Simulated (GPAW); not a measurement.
**1T-TaSeTe monolayer: simulated STM images**

Wanted: filled- and empty-state images of 1T-TaSeTe monolayer, with its work function.

Calculated with GPAW 26.7.0; GPAW, PAW setups; layer in a repeated cell with vacuum, relaxation of atoms and in-plane cell, in the first sound run; inputs show where later runs differ.

### 1. The structure

The cell holds 3 atoms: 1 Te, 1 Ta and 1 Se. Cell: a = 3.828 Å, b = 3.828 Å, c = 21.561 Å, α = 90.0°, β = 90.0°, γ = 120.0°. Vacuum lies along c.

Coordinates:

```
Te Ta Se
1.0
     3.82764    0.00000    0.00000
    -1.91382    3.31484    0.00000
     0.00000    0.00000   21.56060
Te Ta Se
1 1 1
Cartesian
  1.9138 1.1049 9.0000
  0.0000 0.0000 10.9239
  0.0000 2.2099 12.5606
```

### 2. Relaxation

Forces are removed first; all later runs use this geometry.

run.py

```python
import json
import numpy as np
from ase import Atoms
from ase.filters import FrechetCellFilter
from ase.optimize import BFGS
from gpaw import GPAW, PW

slab = Atoms(
    ['Te', 'Ta', 'Se'],
    positions=[
        [1.91382, 1.10495, 9.00000],
        [0.00000, 0.00000, 10.92387],
        [-0.00000, 2.20989, 12.56060]],
    cell=[[3.82764, 0.0, 0.0], [-1.91382, 3.31484, 0.0], [0.0, 0.0, 21.5606]],
    pbc=[True, True, True])

slab.calc = GPAW(mode=PW(600), xc='PBE', kpts={'size': (9, 9, 1), 'gamma': True},
                 occupations={'name': 'fermi-dirac', 'width': 0.05}, nbands='160%',
                 convergence={'density': 1e-05}, maxiter=200,
                 symmetry={'tolerance': 1e-3}, txt='slab.txt')
result = {}
# The in-plane cell is free; stress needs a cell that repeats along all three vectors
path = []
opt = BFGS(FrechetCellFilter(slab, mask=[1, 1, 0, 0, 0, 1]), maxstep=0.2)
opt.attach(lambda: path.append((slab.get_potential_energy(), slab.positions.tolist(), slab.get_forces().tolist())))
result['relaxed'] = bool(opt.run(fmax=0.02, steps=45))
result['path'] = path
result['cell'] = slab.cell.tolist()
print('in-plane lattice', slab.cell.cellpar().round(4)[[0, 1, 5]])
energy = slab.get_potential_energy()
fermi = slab.calc.get_fermi_level()
v = slab.calc.get_electrostatic_potential().mean((0, 1)) - fermi
n = slab.calc.get_pseudo_density().mean((0, 1))
L = slab.cell[2, 2]
z = np.arange(len(v)) * L / len(v)
low, high = slab.positions[:, 2].min(), slab.positions[:, 2].max()
below, above = np.interp([low - 6.8, high + 6.8], z, v)
slopes = [np.interp(x, z, np.gradient(v, z)) for x in (low - 6.8, high + 6.8)]
eps = np.array([[slab.calc.get_eigenvalues(k, s) for k in range(len(slab.calc.get_ibz_k_points()))]
                for s in range(slab.calc.get_number_of_spins())]) - fermi
top, bottom = eps[eps < 0].max(), eps[eps > 0].min()
dipole = slab.get_dipole_moment()[2]
print(f'energy {energy:.4f} eV, Fermi level {fermi:.4f} eV, dipole {dipole:.5f} e A')
print(f'potential 6.8 A off the faces, from the Fermi level: lower {below:.4f} eV, upper {above:.4f} eV')
print(f'slope of the potential there: lower {slopes[0]:.5f}, upper {slopes[1]:.5f} eV/A')
print(f'nearest levels on the mesh: {top:.4f} and {bottom:.4f} eV')
print('magnetic moment', round(slab.get_magnetic_moment(), 3))
result.update(energy=energy, fermi=fermi, dipole=dipole, below=below, above=above, slopes=slopes, edges=[top, bottom],
              z=z.tolist(), v=v.tolist(), n=n.tolist(), positions=slab.positions.tolist(),
              forces=slab.get_forces(apply_constraint=False).tolist(), moments=slab.get_magnetic_moments().tolist())
json.dump(result, open('result.json', 'w'))
```

Started as:

```bash
> OMP_NUM_THREADS=1 OPENBLAS_NUM_THREADS=1 python run.py
```

What it wrote:

```text
Step          Energy          fmax
BFGS:    0      -17.778067        1.810834
BFGS:    1      -17.914861        1.545959
BFGS:    2      -18.157471        0.799912
BFGS:    3      -18.179345        0.264349
BFGS:    4      -18.182903        0.238605
BFGS:    5      -18.201484        0.223008
BFGS:    6      -18.204009        0.119558
BFGS:    7      -18.204624        0.049103
BFGS:    8      -18.204675        0.024967
BFGS:    9      -18.204693        0.003843
in-plane lattice [  3.594    3.594  119.9999]
energy -18.1933 eV, Fermi level -0.7120 eV, dipole -0.03479 e A
potential 6.8 A off the faces, from the Fermi level: lower 4.4314 eV, upper 4.5476 eV
slope of the potential there: lower -0.02588, upper -0.02598 eV/A
nearest levels on the mesh: -0.0039 and 0.0633 eV
magnetic moment 0.0
```

Wall time 3.9 min (1 thread of Intel Xeon 6975P-C (Granite Rapids), shared host); peak memory 0.37 GiB.

This step gave:

```
dipole along the normal                    : -0.03479 e·Å
levels nearest the Fermi level on the mesh : -0.003903, 0.06331 eV from the Fermi level
```

Electrostatic potential energy of an electron (without an applied field's), less the Fermi level, planar mean against z:

```
z (Å)  electrostatic potential energy of an electron (without an applied field's), less the Fermi level, planar mean (eV)
  0.0                                                                                                                4.49
  0.5                                                                                                                4.48
  1.0                                                                                                                4.46
  1.5                                                                                                                4.45
  2.0                                                                                                                4.44
  2.5                                                                                                                4.42
  3.0                                                                                                                4.41
  3.5                                                                                                                4.40
  4.0                                                                                                                4.39
  4.5                                                                                                                4.37
  5.0                                                                                                                4.36
  5.5                                                                                                                4.34
  6.0                                                                                                                4.32
  6.5                                                                                                                4.27
  7.0                                                                                                                4.10
  7.5                                                                                                                3.45
  8.0                                                                                                               0.866
  8.5                                                                                                               -7.99
  9.0                                                                                                               -20.0
  9.5                                                                                                               -10.8
 10.0                                                                                                               -4.22
 10.5                                                                                                               -11.3
 11.0                                                                                                               -17.8
 11.5                                                                                                               -8.83
 12.0                                                                                                               -7.54
 12.5                                                                                                               -17.1
 13.0                                                                                                               -5.20
 13.5                                                                                                                2.33
 14.0                                                                                                                4.17
 14.5                                                                                                                4.56
 15.0                                                                                                                4.63
 15.5                                                                                                                4.64
 16.0                                                                                                                4.63
 16.5                                                                                                                4.62
 17.0                                                                                                                4.61
 17.5                                                                                                                4.59
 18.0                                                                                                                4.58
 18.5                                                                                                                4.57
 19.0                                                                                                                4.56
 19.5                                                                                                                4.54
 20.0                                                                                                                4.53
 20.5                                                                                                                4.52
 21.0                                                                                                                4.50
```

The pseudo valence density, planar mean oscillates, so the rows of the table below give means over windows of 1 Å about each position, cut where the curve ends. Its maxima inside the range that stand out by 2 % of the span (Å: e/Å³): 8.5: 0.284, 9.7: 0.358, 10.9: 1.03, 12.9: 0.331. Its minima: 9.0: 0.110, 10.0: 0.327, 12.6: 0.207.

Table of pseudo valence density, planar mean by z; means over each step:

z (Å), pseudo valence density, planar mean (e/Å³) and a bar:
```
        5       0.00 
        6       0.00 
        7       0.01 
        8       0.15 #####
        9       0.21 ########
       10       0.38 ##############
       11       0.81 ##############################
       12       0.38 ##############
       13       0.24 #########
       14       0.04 #
       15       0.00 
       16       0.00
```

The relaxation lowered the energy of the cell by 0.429 eV (energies extrapolated to zero smearing; the optimiser's log prints free energies). The largest force left on a free atom is 0.0038 eV/Å.

[end of part 1 of 2]

[Logs are printed without paths, hosts, clocks, repeated set-up lines and the standing remarks that a program may print on its own settings, such as how far it seeks lower states.]

[Hosts, paths, dates, database ids (printed as entryN), source tags and the programs' standing remarks are cut or masked in the printed files.]
